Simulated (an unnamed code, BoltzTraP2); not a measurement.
# CdGeS2 (invented, CuAu-ordered zincblende type): band edges, effective masses and transport, part 4 of 4

Aim: where do the bands of CdGeS2 (invented, CuAu-ordered zincblende type) have their extrema, how heavy are electrons and holes, and what Seebeck coefficient follows?

unnamed code; DFT PBEsol, scalar-relativistic, plane waves, PAW.

So far, gap on the ground-state mesh (eV): step 3 (rough relaxation) 0.0918; step 4 (relaxing the structure) 0.179; step 5 (tight relaxation) 0.175; step 9 (curvature at the band edges) 0.175. Also hole density-of-states mass at 300 K (m_e): step 10 (Boltzmann transport at constant relaxation time) 0.747.

### 11. The same bands in BoltzTraP2

BoltzTraP2 reads the same dense bands, as an independent check.

This step: DFT PBEsol, scalar-relativistic, plane waves, PAW; rigid bands, constant relaxation time (BoltzTraP2 26.3.1).

Run with:

```sh
$ btp2 -vv -n 2 interpolate -m 5 -e -0.1 -E 0.1 boltztrap.boltztrap
$ btp2 -vv -n 2 integrate interpolation.bt2 250:800:250
```

Numbers of over 12 decimals in the logs are rounded to 6 here.

The program printed:

```text
[... loader messages cut ...]
INFO    │ successfully loaded a VASP calculation
INFO    │ Fermi energy: 0.253148
INFO    │ Number of independent second-order linear response tensors: 2
INFO    │ Nvalence (before BANDANA) = 46.0
INFO    │ BANDANA output
INFO    │ 20 0.091484 0.170168 True
INFO    │ 21 0.104296 0.171941 True
INFO    │ 22 0.169983 0.249924 True
INFO    │ 23 0.256371 0.334268 True
INFO    │ 24 0.270546 0.346279 True
INFO    │ 25 0.329390 0.390875 True
INFO    │ 26 0.334947 0.429124 True
INFO    │ Nvalence (after BANDANA chops off low and high lying bands) = 6.0
INFO    │ there are 216 irreducible k points in the input
INFO    │ 1080 irreducible k points have been requested
INFO    │ 16 unique rotations
INFO    │ 17280 total k points in the sphere
INFO    │ 1307 irreducible k points have been generated
INFO    │ the interpolation took 0.156 s
INFO    │ about to save the results to <dir>
INFO    │ saving the results took 0.0552 s
INFO    │ successfully loaded a BT2 calculation
INFO    │ Fermi energy: 0.253148
INFO    │ sucessfully loaded interpolation.bt2
INFO    │ rebuilding the bands took 0.238 s
INFO    │ computing the DOS took 0.103 s
INFO    │ smoothing the DOS took 0.000574 s
INFO    │ Temperatures: [250. 500. 750.]
INFO    │ Fermi level from DFT: 0.253148
INFO    │ Refined Fermi level: 0.253043
INFO    │ Intrinsic chemical potential for each T: [0.25304251 0.25310123 0.25300575]
INFO    │ Chemical potentials: [0.11398261 0.11437823 0.11477384 0.11516946 0.11556508 0.1159607
INFO    │  ...
INFO    │ computing the FD moments took 0.211 s
INFO    │ trace output file: interpolation.trace
INFO    │ conductivity/seebeck output file: interpolation.condtens
INFO    │ Hall coefficient output file: interpolation.halltens
INFO    │ JSON output file: interpolation.btj
```

Elapsed: 4.1 s, on 2 threads of Intel Xeon Platinum 8488C (Sapphire Rapids), shared host; peak memory 0.72 GiB.

Resolved: 1.6 or more steps of the interpolation mesh to the thermal or Fermi wavevector, and some 400 points in the thermal shell; interpolated between the rows of .condtens and .halltens to the stated doping; y agrees with x. Transport, by row:

```
T (K)  doping (cm^-3, + holes)  mu - E_VBM (eV)  S x (uV/K)  S z (uV/K)  sigma/tau x (1/(Ω m s))  sigma/tau z (1/(Ω m s))  kappa_e/tau x (W/(m K s))  kappa_e/tau z (W/(m K s))  R_H xyz, B along z (cm³/C)  resolved by the mesh
  250                 -1.00e21           0.5663       -14.6      -105.9                  6.33e19                  2.34e18                    3.79e14                    2.25e13                    -0.00609                    no
  250                 -3.00e20           0.3435       -51.5         -13                  2.05e19                  1.00e18                    1.05e14                    5.96e12                     -0.0203                    no
  250                 -1.00e20           0.2656      -115.4       -46.6                  6.58e18                  8.10e17                    3.77e13                    3.24e12                     -0.0638                    no
  250                 -3.00e19           0.2153      -182.5      -120.9                  2.03e18                  3.82e17                    1.17e13                    1.48e12                      -0.203                    no
  250                 -1.00e19           0.1817      -257.5      -200.5                  6.82e17                  1.53e17                    3.97e12                    5.83e11                      -0.602                    no
  250                 -1.00e18           0.1275      -427.3      -282.9                  7.12e16                  1.90e16                    7.59e11                    5.34e11                       -5.64                    no
  250                  1.00e18           0.0518       359.5       406.1                  3.50e16                  5.50e16                    8.77e11                    4.22e11                        4.54                    no
  250                  1.00e19          -0.0026       247.6       230.3                  3.23e17                  5.12e17                    1.58e12                    2.43e12                       0.621                    no
  250                  3.00e19          -0.0375       161.7       151.6                  9.88e17                  1.46e18                    4.76e12                    7.21e12                       0.201                    no
  250                  1.00e20          -0.0981        81.4        75.6                  3.23e18                  4.46e18                    1.69e13                    2.41e13                      0.0592                    no
  250                  3.00e20           -0.202        39.8        37.5                  8.40e18                  1.11e19                    5.34e13                    6.81e13                      0.0209                    no
  250                  1.00e21          -0.3782        46.8        16.3                  2.54e19                  2.13e19                    1.61e14                    1.52e14                     0.00426                   yes
  500                 -1.00e21           0.5594       -41.2      -177.2                  6.21e19                  3.96e18                    7.42e14                    7.08e13                    -0.00608                   yes
  500                 -3.00e20           0.3381      -101.1       -45.7                  1.98e19                  9.73e17                    1.95e14                    1.36e13                     -0.0208                    no
  500                 -1.00e20           0.2441      -180.8       -92.2                  6.65e18                  5.97e17                    6.38e13                    6.38e12                     -0.0625                    no
  500                 -3.00e19           0.1754      -264.5      -112.3                  2.06e18                  2.72e17                    2.64e13                    8.69e12                      -0.199                   yes
  500                 -1.00e19           0.1292      -294.7        53.7                  8.47e17                  1.86e17                    2.60e13                    1.34e13                      -0.442                   yes
  500                 -1.00e18           0.0921      -196.4       243.9                  4.79e17                  2.34e17                    3.65e13                    1.19e13                      -0.523                    no
  500                  1.00e18           0.0816      -132.7       271.4                  4.40e17                  2.73e17                    3.89e13                    1.09e13                       -0.43                    no
  500                  1.00e19           0.0431       118.4         282                  4.89e17                  5.51e17                    3.48e13                    8.90e12                      0.0836                   yes
  500                  3.00e19          -0.0053       205.5       223.1                  9.99e17                  1.36e18                    2.27e13                    1.35e13                       0.167                   yes
  500                  1.00e20          -0.0815       146.7       137.7                  3.06e18                  4.15e18                    3.53e13                    3.94e13                      0.0595                   yes
  500                  3.00e20          -0.1899        93.2        74.8                  8.38e18                  1.06e19                    1.08e14                    1.10e14                      0.0197                   yes
  500                  1.00e21          -0.3489          94        41.8                  2.37e19                  2.11e19                    3.58e14                    2.59e14                     0.00461                   yes
  750                 -1.00e21           0.5485       -64.3      -219.6                  6.09e19                  5.93e18                    1.05e15                    1.46e14                    -0.00609                   yes
  750                 -3.00e20           0.3254      -134.7      -131.1                  1.96e19                  1.06e18                    2.83e14                    4.84e13                     -0.0207                   yes
  750                 -1.00e20           0.2145      -211.3       -57.5                  6.83e18                  5.95e17                    1.21e14                    4.05e13                     -0.0592                   yes
  750                 -3.00e19           0.1372      -237.2       137.2                  2.78e18                  5.45e17                    1.23e14                    4.66e13                      -0.129                   yes
  750                 -1.00e19           0.1032      -194.8       215.9                  1.98e18                  6.78e17                    1.49e14                    4.16e13                      -0.147                    no
  750                 -1.00e18           0.0858      -149.2       237.4                  1.74e18                  8.01e17                    1.63e14                    3.83e13                      -0.135                    no
  750                  1.00e18           0.0819      -137.3       240.6                  1.71e18                  8.33e17                    1.66e14                    3.76e13                       -0.13                    no
  750                  1.00e19           0.0641       -73.6       247.9                  1.60e18                  1.01e18                    1.74e14                    3.50e13                     -0.0941                    no
  750                  3.00e19           0.0296        54.4       239.2                  1.66e18                  1.52e18                    1.67e14                    3.37e13                    -0.00887                   yes
  750                  1.00e20          -0.0508       174.1       180.5                  3.09e18                  3.74e18                    1.22e14                    5.42e13                      0.0451                   yes
  750                  3.00e20          -0.1626       150.7       112.6                  8.06e18                  9.28e18                    1.90e14                    1.35e14                      0.0185                   yes
  750                  1.00e21          -0.3173       131.5        66.6                  2.33e19                  1.94e19                    4.94e14                    3.21e14                     0.00453                   yes
```

### 12. Results

```json
{"gap": "0.175 eV, indirect", "valence-band maximum": "A", "conduction-band minimum": "Z", "electron masses (mₑ)": "0.435, 0.435, 1.18", "hole masses (mₑ)": "0.543, 0.848, 0.848", "Seebeck coefficient at 300 K, n-type 1e19 cm⁻³ (x, y, z)": "-288, -288, -214 µV/K", "Seebeck coefficient at 300 K, p-type 1e19 cm⁻³ (x, y, z)": "257, 257, 257 µV/K"}
```

What this shows: CdGeS2 (invented, CuAu-ordered zincblende type) has an indirect gap of 0.18 eV at this level, from A to Z, with conductivity masses of 0.55 mₑ (from the curvature) for electrons and 0.71 mₑ for holes. The conduction valley is anisotropic: its heaviest mass is 2.7 times its lightest. A second conduction valley lies only 0.069 eV higher, within a few kT at 300 K, so it holds a share of the electrons that grows with its mass, and the mass of the lowest valley alone does not describe them. At 1e20 cm⁻³ and 300 K the power factor over τ is larger for electrons, by a factor of 2.5; equal relaxation times are assumed, which favours heavy bands. At low doping and high temperature, carriers excited across this gap cut the Seebeck coefficient and raise the Lorenz number. Semilocal functionals usually give gaps that are too small, and light masses that are too light along with them. Spin–orbit coupling is left out, which can shift and split bands of the heavier elements. The structure was built on a prototype and is not known to exist; its stability against other structures was not tested.

[Launcher and loader lines and one remark on files are left out of these logs.]

[Logs are printed without paths, hosts, clocks, repeated set-up lines and the standing remarks that a program may print on its own settings, such as how far it seeks lower states.]

[Hosts, paths, dates, database ids (printed as entryN), source tags and the programs' standing remarks are cut or masked in the printed files.]
